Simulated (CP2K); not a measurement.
**Near-edge X-ray absorption of pyrimidine by TDDFT**

Aim: the absorption lines of gas-phase pyrimidine (N K edge), atom by atom, and how they depend on functional, basis and the core-level correction.

Calculated with CP2K 2026.2; linear-response TDDFT with core-valence separation, all-electron GAPW.

### Step 1. Set-up

Bond lengths: C1–C2 1.376 Å, C2–N3 1.346 Å, N3–C4 1.342 Å, C4–N5 1.342 Å, C1–C6 1.376 Å, N5–C6 1.346 Å, C1–H7 1.081 Å, C2–H8 1.086 Å, C4–H9 1.084 Å, C6–H10 1.086 Å. Angles: C1–C2–N3 123.5°, C1–C2–H8 121.2°, N3–C2–H8 115.3°, C2–C1–C6 115.6°, C2–C1–H7 122.2°, C6–C1–H7 122.2°, C2–N3–C4 115.6°, N3–C4–N5 126.1°, N3–C4–H9 117.0°, N5–C4–H9 117.0°, C4–N5–C6 115.6°, C1–C6–N5 123.5°, C1–C6–H10 121.2°, N5–C6–H10 115.3°.

### Step 2. Geometry

The start structure is a rough guess, built from the bonding pattern.

The input, run.inp:

```
&GLOBAL
  PROJECT mol
  RUN_TYPE GEO_OPT
  PRINT_LEVEL LOW
  PREFERRED_DIAG_LIBRARY SCALAPACK
&END GLOBAL
&MOTION
  &GEO_OPT
    OPTIMIZER BFGS
    MAX_ITER 60
    MAX_FORCE 6.0E-4
    MAX_DR 6.0E-3
    RMS_DR 3.0E-3
  &END GEO_OPT
&END MOTION
&FORCE_EVAL
  &DFT
    BASIS_SET_FILE_NAME BASIS_MOLOPT_UZH
    POTENTIAL_FILE_NAME POTENTIAL_UZH
    CHARGE 0
    &MGRID
      CUTOFF 320
      REL_CUTOFF 40
    &END MGRID
    &SCF
      EPS_SCF 1.0E-6
      MAX_SCF 60
    &END SCF
    &XC
      &XC_FUNCTIONAL PBE
      &END XC_FUNCTIONAL
    &END XC
  &END DFT
  &SUBSYS
    &CELL
      ABC 12 12 12
      PERIODIC XYZ
    &END CELL
    &TOPOLOGY
      &CENTER_COORDINATES
      &END CENTER_COORDINATES
    &END TOPOLOGY
    &COORD
      C    -1.147100    0.071900    0.000900
      C    -0.488400   -1.136100   -0.005500
      N     0.852700   -1.252100   -0.006800
      C     1.535100   -0.096200   -0.001200
      N     1.002300    1.135900    0.005300
      C    -0.342700    1.188200    0.006200
      H    -2.225500    0.139500    0.001800
      H    -1.035400   -2.074300   -0.010000
      H     2.617300   -0.164000   -0.002100
      H    -0.768300    2.187400    0.011500
    &END COORD
    &KIND C
      BASIS_SET TZV2P-MOLOPT-PBE-GTH-q4
      POTENTIAL GTH-PBE-q4
    &END KIND
    &KIND N
      BASIS_SET TZV2P-MOLOPT-PBE-GTH-q5
      POTENTIAL GTH-PBE-q5
    &END KIND
    &KIND H
      BASIS_SET TZV2P-MOLOPT-PBE-GTH-q1
      POTENTIAL GTH-PBE-q1
    &END KIND
  &END SUBSYS
&END FORCE_EVAL
```

Launch:

```
> OMP_NUM_THREADS=4 cp2k.psmp -i run.inp -o run.out
```

Numbers of over 12 decimals in the logs are rounded to 6 here.

What it wrote:

```text
 [... set-up and first SCF ...]
    16 DIIS/Diag.  0.54E-06    0.8     0.00000081       -44.9942695388 -1.97E-11
  *** SCF run converged in    16 steps ***
  Electronic density on regular grids:        -30.0000000000        0.0000000000
  Core density on regular grids:               29.9999999980       -0.0000000020
  Total charge density on r-space grids:       -0.0000000020
  Total charge density g-space grids:          -0.0000000020
  Overlap energy of the core charge distribution:               2.47709e-06
[...]
Total charge density on r-space grids:       -0.0000000018
  Total charge density g-space grids:          -0.0000000018
  Overlap energy of the core charge distribution:               1.94988e-06
  Self energy of the core charge distribution:               -108.647102
  Core Hamiltonian energy:                                     33.138715
  Hartree energy:                                              43.901353
  Exchange-correlation energy:                                -13.388722
  Total energy:                                               -44.995754
 ENERGY| Total FORCE_EVAL ( QS ) energy [hartree]            -44.995754
```

Elapsed: 2.6 min, on 4 threads of Arm Neoverse V1, shared host; peak memory 1.1 GiB; 6.7 min of CPU time.

The optimisation converged. Bond lengths (Å): C1–C2 1.395, C1–C6 1.395, C2–N3 1.344, N3–C4 1.344, C4–N5 1.344, N5–C6 1.345, C–H 1.089 to 1.093.

### Step 3. N K edge, PBEh(45%), aug-cc-pVDZ

One atom of each bonding pattern is excited: N3 (bonded to 2 C), counted 2 times.

The input, run.inp:

```
&GLOBAL
  PROJECT mol
  RUN_TYPE ENERGY
  PRINT_LEVEL LOW
  PREFERRED_DIAG_LIBRARY SCALAPACK
&END GLOBAL
&FORCE_EVAL
  &DFT
    BASIS_SET_FILE_NAME EMSL_BASIS_SETS
    POTENTIAL_FILE_NAME POTENTIAL
    AUTO_BASIS RI_XAS MEDIUM
    CHARGE 0
    &MGRID
      CUTOFF 300
      REL_CUTOFF 50
      NGRIDS 5
    &END MGRID
    &QS
      METHOD GAPW
    &END QS
    &POISSON
      PERIODIC NONE
      PSOLVER WAVELET
    &END POISSON
    &SCF
      SCF_GUESS ATOMIC
      EPS_SCF 1.0E-07
      MAX_SCF 60
    &END SCF
    &XC
      &XC_FUNCTIONAL
        &HYB_GGA_XC_PBEH
          _BETA 0.45
        &END HYB_GGA_XC_PBEH
      &END XC_FUNCTIONAL
      &HF
        FRACTION 0.45
        &MEMORY
          MAX_MEMORY 6000
        &END MEMORY
      &END HF
    &END XC
    &XAS_TDP
      &DONOR_STATES
        DEFINE_EXCITED BY_INDEX
        ATOM_LIST 3
        STATE_TYPES 1s
        N_SEARCH 6
        LOCALIZE
      &END DONOR_STATES
      TAMM_DANCOFF T
      N_EXCITED 30
      GRID N 150 200
      &KERNEL
        RI_REGION 3
        &XC_FUNCTIONAL
          &HYB_GGA_XC_PBEH
            _BETA 0.45
          &END HYB_GGA_XC_PBEH
        &END XC_FUNCTIONAL
        &EXACT_EXCHANGE
          FRACTION 0.45
        &END EXACT_EXCHANGE
      &END KERNEL
    &END XAS_TDP
    &LOCALIZE
    &END LOCALIZE
  &END DFT
  &SUBSYS
    &CELL
      ABC 13 13 13
      PERIODIC NONE
    &END CELL
    &TOPOLOGY
      &CENTER_COORDINATES
      &END CENTER_COORDINATES
    &END TOPOLOGY
    &COORD
      C    -1.139485    0.081126    0.000788
      C    -0.494744   -1.155341   -0.039806
      N     0.844312   -1.267182   -0.042642
      C     1.523458   -0.108316   -0.001551
      N     1.016705    1.135180    0.043354
      C    -0.325568    1.213509    0.041990
      H    -2.225747    0.158982    0.000015
      H    -1.059858   -2.090239   -0.072004
      H     2.613680   -0.186573   -0.005260
      H    -0.752753    2.218854    0.075116
    &END COORD
    &KIND C
      BASIS_SET aug-cc-pVDZ
      POTENTIAL ALL
    &END KIND
    &KIND N
      BASIS_SET aug-cc-pVDZ
      POTENTIAL ALL
    &END KIND
    &KIND H
      BASIS_SET aug-cc-pVDZ
      POTENTIAL ALL
    &END KIND
  &END SUBSYS
&END FORCE_EVAL
```

What it wrote:

```text
[banner, memory and clock lines left out]
 [... set-up lines ...]
 [... banner ...]
 TOTAL NUMBERS AND MAXIMUM NUMBERS
  Total number of            - Atomic kinds:                                   3
                             - Atoms:                                         10
                             - Shell sets:                                    68
                             - Shells:                                        74
                             - Primitive Cartesian functions:                130
                             - Cartesian basis functions:                    186
                             - Spherical basis functions:                    174
  Maximum angular momentum of the orbital basis functions:                     2
 SCF PARAMETERS         Density guess:                                    ATOMIC
                        max_scf:                                              60
                        max_scf_history:                                       0
                        max_diis:                                              4
                        eps_scf:                                        1.00E-07
                        eps_scf_history:                                0.00E+00
                        eps_diis:                                       1.00E-01
                        eps_eigval:                                     1.00E-05
                        level_shift [a.u.]:                             0.000000
                        Mixing method:                           DIRECT_P_MIXING
                        No outer SCF
 Extrapolation method: initial_guess
 Number of electrons:                                                         42
 Number of occupied orbitals:                                                 21
 Number of molecular orbitals:                                                21
 Number of orbital functions:                                                174
 Number of independent orbital functions:                                    174
 SCF WAVEFUNCTION OPTIMIZATION
  Step     Update method      Time    Convergence         Total energy    Change
     1 P_Mix/Diag. 0.40E+00    7.9     0.98096882      -265.8864756485 -2.66E+02
     2 P_Mix/Diag. 0.40E+00    1.9     0.58688817      -264.9409406283  9.46E-01
     3 P_Mix/Diag. 0.40E+00    1.9     0.35494850      -264.5089428164  4.32E-01
     4 P_Mix/Diag. 0.40E+00    1.9     0.21387596      -264.3008694643  2.08E-01
     5 P_Mix/Diag. 0.40E+00    2.0     0.12850333      -264.1950233754  1.06E-01
     6 P_Mix/Diag. 0.40E+00    2.0     0.07689931      -264.1385701280  5.65E-02
     7 DIIS/Diag.  0.27E-02    1.9     0.06835516      -264.1073253782  3.12E-02
     8 DIIS/Diag.  0.28E-03    1.9     0.00037285      -264.0644118392  4.29E-02
     9 DIIS/Diag.  0.11E-03    1.9     0.00047994      -264.0644121066 -2.67E-07
    10 DIIS/Diag.  0.96E-04    1.9     0.00038648      -264.0644121474 -4.08E-08
    11 DIIS/Diag.  0.13E-04    1.9     0.00004653      -264.0644121828 -3.54E-08
    12 DIIS/Diag.  0.53E-05    1.9     0.00000489      -264.0644121837 -8.25E-10
    13 DIIS/Diag.  0.27E-05    1.9     0.00000449      -264.0644121837 -7.65E-11
    14 DIIS/Diag.  0.11E-05    1.9     0.00000104      -264.0644121837 -1.11E-11
    15 DIIS/Diag.  0.80E-06    2.0     0.00000049      -264.0644121837 -1.02E-12
    16 DIIS/Diag.  0.23E-06    2.0     0.00000016      -264.0644121837 -2.84E-13
    17 DIIS/Diag.  0.62E-07    2.0     0.00000004      -264.0644121837 -1.14E-13
  *** SCF run converged in    17 steps ***
  Electronic density on regular grids:        -30.8103956657       11.1896043343
  Core density on regular grids:               42.0000000000       -0.0000000000
  Hard and soft densities (Lebedev):         -213.3929915682     -202.2033869194
  Total Rho_soft + Rho1_hard - Rho1_soft      -42.0000003145
  Total charge density (r-space):              -0.0000003145
  Total Rho_soft + Rho0_soft (g-space):        -0.0000003707
  Overlap energy of the core charge distribution:               7.20023e-06
  Self energy of the core charge distribution:               -217.692036
  Core Hamiltonian energy:                                    -42.393207
  Hartree energy:                                              82.974388
  Exchange-correlation energy:                                 -8.214873
  Hartree-Fock Exchange energy:                               -15.888480
  GAPW| Exc from hard and soft atomic rho1:                   -12.558576
  GAPW| local Eh = 1 center integrals:                        -50.291635
  Total energy:                                              -264.064412
  !===========================================================================!
  !                              XAS TDP                                      !
  !    Starting TDDFPT driven X-rays absorption spectroscopy calculations     !
  !===========================================================================!
  # Create and initialize the XAS_TDP environment
 LOCALIZE| The spread relative to a set of orbitals is computed
 LOCALIZE| Orbitals to be localized: Those with index between          1 and        6
 LOCALIZE| Spread defined by the Berry phase operator
 LOCALIZE| Optimal unitary transformation generated by Jacobi algorithm
  XAS_TDP| Reference calculation: Restricted Closed-Shell Kohn-Sham
  XAS_TDP| Tamm-Dancoff Approximation (TDA): On
  XAS_TDP| Transition Dipole Representation: VELOCITY
  XAS_TDP| EPS_PGF_XAS: 1.0E-05 (= EPS_PGF_ORB)
  XAS_TDP| EPS_FILTER: 1.0E-10
  XAS_TDP| Radial Grid(s) Info: Kind,  na,  nr
                                   N, 150, 200
  XAS_TDP| RI Region's Radius:  3.00 Ang
  XAS_TDP| XC Kernel Functional(s) used for the kernel:
 [... set-up lines ...]
  XAS_TDP| Exact Exchange Kernel: Yes
  EXACT_EXCHANGE| Scale: 0.450
  EXACT_EXCHANGE| Potential : Coulomb
  EXACT_EXCHANGE| EPS_SCREENING: 1.0E-08
  XAS_TDP| Overlap matrix occupation:  1.00
  # Localizing core orbitals for better identification
    Spread Functional     sum_in -w_i ln(|z_in|^2)    sum_in w_i(1-|z_in|^2)
                          sum_in w_i(1-|z_in|^2)/n
    Initial Spread (Berry) :                 0.6757838365        0.6747523131
                                             0.1124587188
    Localization by iterative Jacobi rotation
    Localization  for spin   1 converged in      2 iterations
    Spread Functional     sum_in -w_i ln(|z_in|^2)    sum_in w_i(1-|z_in|^2)
                          sum_in w_i(1-|z_in|^2)/n
    Total Spread (Berry) :                   0.5354857942        0.5349540729
                                             0.0891590121
  # Diagonalize localized MOs wrt the KS matrix in the subspace of each excited
    atom for better donor state identification.
  # Assign the relevant subset of the    6  lowest energy MOs to excited atoms
                    Associated    Associated        Distance to   MO spread (Ang^2)
  Spin  MO index    atom index     atom kind    MO center (Ang)   -w_i ln(|z_ij|^2)
     1         2             3             N          1.832E-04           1.985E-02
  # Integrating the xc kernel on the atomic grids ...
      Excited atom, natoms in RI_REGION:
                 3                    8
  # Computing the RI 3-center Coulomb integrals ...
  # Computing the RI 3-center Exchange integrals for batch    1(/   1) of 1 atoms of kind: N
  # Start of calculations for donor state of type 1s for atom   3 of kind N
    The following localized MO(s) have been associated with the donor state(s)
    based on the overlap with the components of a minimal STO basis:
                                             Spin   MO index     overlap(sum)
                                                1          2          0.99265
    The next best overlap for spin 1 is 0.00000 for MO with index    1
    Mulliken population analysis retricted to the associated MO(s) yields:
                                                  Spin  MO index     charge
                                                     1         2      0.993
    Calculations done:
    First singlet XAS excitation energy (eV):                394.847200
  !===========================================================================!
  !     End of TDDFPT driven X-rays absorption spectroscopy calculations      !
  !===========================================================================!
 ENERGY| Total FORCE_EVAL ( QS ) energy [hartree]           -264.064412
```

Wall time 44 s (4 threads); peak memory 2 GiB.

174 basis functions. The leading line of an atom is its first one with 35 % of the strongest within 2.5 eV of its lowest line over the strength cut. The first lines with a strength over 0.0015, states within 0.01 eV together:

```
                       atom  energy (eV)  states  strength, one atom
N3 (bonded to 2 C), 2 alike       394.85       1              0.0506
                                  400.60       1              0.0019
                                  401.10       1              0.0018
                                  401.56       1              0.0049
                                  402.09       1              0.0023
                                  402.19       1              0.0020
                                  402.36       1              0.0024
```

On this uncorrected scale the thresholds (GW2X ionisation energy less its shift, from the run below) lie at N3 401.0 eV; lines above them are discretised continuum.

Broadened with Gaussians of full width 0.5 eV, alike atoms added (oscillator strength per eV; rows of zeros left out):

| E (eV) | sum |
| --- | --- |
| 394.25 | 0.004 |
| 394.50 | 0.050 |
| 394.75 | 0.171 |
| 395.00 | 0.147 |
| 395.25 | 0.031 |
| 395.50 | 0.002 |
| 397.00 | 0.001 |
| 397.25 | 0.001 |
| 399.75 | 0.001 |
| 400.00 | 0.005 |
| 400.25 | 0.008 |
| 400.50 | 0.010 |
| 400.75 | 0.009 |
| 401.00 | 0.009 |
| 401.25 | 0.012 |
| 401.50 | 0.019 |
| 401.75 | 0.018 |
| 402.00 | 0.025 |
| 402.25 | 0.032 |
| 402.50 | 0.027 |
| 402.75 | 0.020 |
| 403.00 | 0.019 |
| 403.25 | 0.020 |
| 403.50 | 0.042 |
| 403.75 | 0.066 |
| 404.00 | 0.060 |
| 404.25 | 0.071 |
| 404.50 | 0.072 |
| 404.75 | 0.057 |
| 405.00 | 0.027 |
| 405.25 | 0.018 |
| 405.50 | 0.017 |

### Step 4. GW2X correction, N K edge

Changed: GW2X switched on. The orbitals of the earlier run with this functional and basis are copied in, so most of the SCF is skipped.

run.inp, as its differences from that of step 3:

```diff
@@ -25,3 +25,3 @@
     &SCF
-      SCF_GUESS ATOMIC
+      SCF_GUESS RESTART
       EPS_SCF 1.0E-07
@@ -64,2 +64,4 @@
       &END KERNEL
+      &GW2X
+      &END GW2X
     &END XAS_TDP
```

What it wrote:

```text
 [... SCF ...]
 Total energy:                                              -264.064412
 [...]
  # Start of calculations for donor state of type 1s for atom   3 of kind N
    The following localized MO(s) have been associated with the donor state(s)
    based on the overlap with the components of a minimal STO basis:
                                             Spin   MO index     overlap(sum)
                                                1          2          0.99265
    The next best overlap for spin 1 is 0.00000 for MO with index    1
    Mulliken population analysis retricted to the associated MO(s) yields:
                                                  Spin  MO index     charge
                                                     1         2      0.993
    - GW2X correction for donor MO with spin  1 and MO index    2:
                             iteration                convergence (eV)
                                     1                       13.890484
                                     2                        3.892895
                                     3                        0.102505
                                     4                        0.000058
      Final GW2X shift for this donor MO (eV):   4.903633
    Calculations done:
    First singlet XAS excitation energy (eV):                399.750831
    Ionization potentials for XPS (GW2X):                    405.854817
  !===========================================================================!
  !     End of TDDFPT driven X-rays absorption spectroscopy calculations      !
  !===========================================================================!
 ENERGY| Total FORCE_EVAL ( QS ) energy [hartree]           -262.710217
```

Run time: 14 s. Hardware: 4 threads; peak memory 1.9 GiB.

The closing ENERGY line (-262.710 Ha) differs from the SCF total energy (-264.064 Ha); it is printed after the GW2X step and isn't used here.

Against PBEh(45%) in aug-cc-pVDZ, the leading line moves by +4.90 eV, to 399.75 eV.

```
atom  GW2X shift (eV)  core ionisation energy (eV)  leading line (eV)  term value (eV)
  N3             4.90                       405.85             399.75             6.10
```

### Step 5. Another functional, N K edge

Changed: functional from PBEh(45%) to PBEh(60%).

run.inp, as its differences from that of step 3:

```diff
@@ -32,3 +32,3 @@
         &HYB_GGA_XC_PBEH
-          _BETA 0.45
+          _BETA 0.60
         &END HYB_GGA_XC_PBEH
@@ -36,3 +36,3 @@
       &HF
-        FRACTION 0.45
+        FRACTION 0.6
         &MEMORY
@@ -57,3 +57,3 @@
           &HYB_GGA_XC_PBEH
-            _BETA 0.45
+            _BETA 0.60
           &END HYB_GGA_XC_PBEH
@@ -61,3 +61,3 @@
         &EXACT_EXCHANGE
-          FRACTION 0.45
+          FRACTION 0.6
         &END EXACT_EXCHANGE
```

What it wrote:

```text
 [... SCF ...]
 Total energy:                                              -264.078102
 [...]
  # Start of calculations for donor state of type 1s for atom   3 of kind N
    The following localized MO(s) have been associated with the donor state(s)
    based on the overlap with the components of a minimal STO basis:
                                             Spin   MO index     overlap(sum)
                                                1          2          0.99380
    The next best overlap for spin 1 is 0.00000 for MO with index    1
    Mulliken population analysis retricted to the associated MO(s) yields:
                                                  Spin  MO index     charge
                                                     1         2      0.994
    Calculations done:
    First singlet XAS excitation energy (eV):                399.668013
  !===========================================================================!
  !     End of TDDFPT driven X-rays absorption spectroscopy calculations      !
  !===========================================================================!
 ENERGY| Total FORCE_EVAL ( QS ) energy [hartree]           -264.078102
```

It took 49 s on 4 threads; peak memory 1.9 GiB; 2.2 min of CPU time.

Against PBEh(45%) in aug-cc-pVDZ, the leading line moves by +4.82 eV, to 399.67 eV; the strength of N3's goes from 0.0506 to 0.0586. The next line of N3 over the strength cut lies 6.72 eV higher, against 5.75.

[end of part 1 of 2]

[Banner, clock and machine lines of the logs are left out without a mark of their own.]

[Logs are printed without paths, hosts, clocks, repeated set-up lines and the standing remarks that a program may print on its own settings, such as how far it seeks lower states.]

[Hosts, paths, dates, database ids (printed as entryN), source tags and the programs' standing remarks are cut or masked in the printed files.]
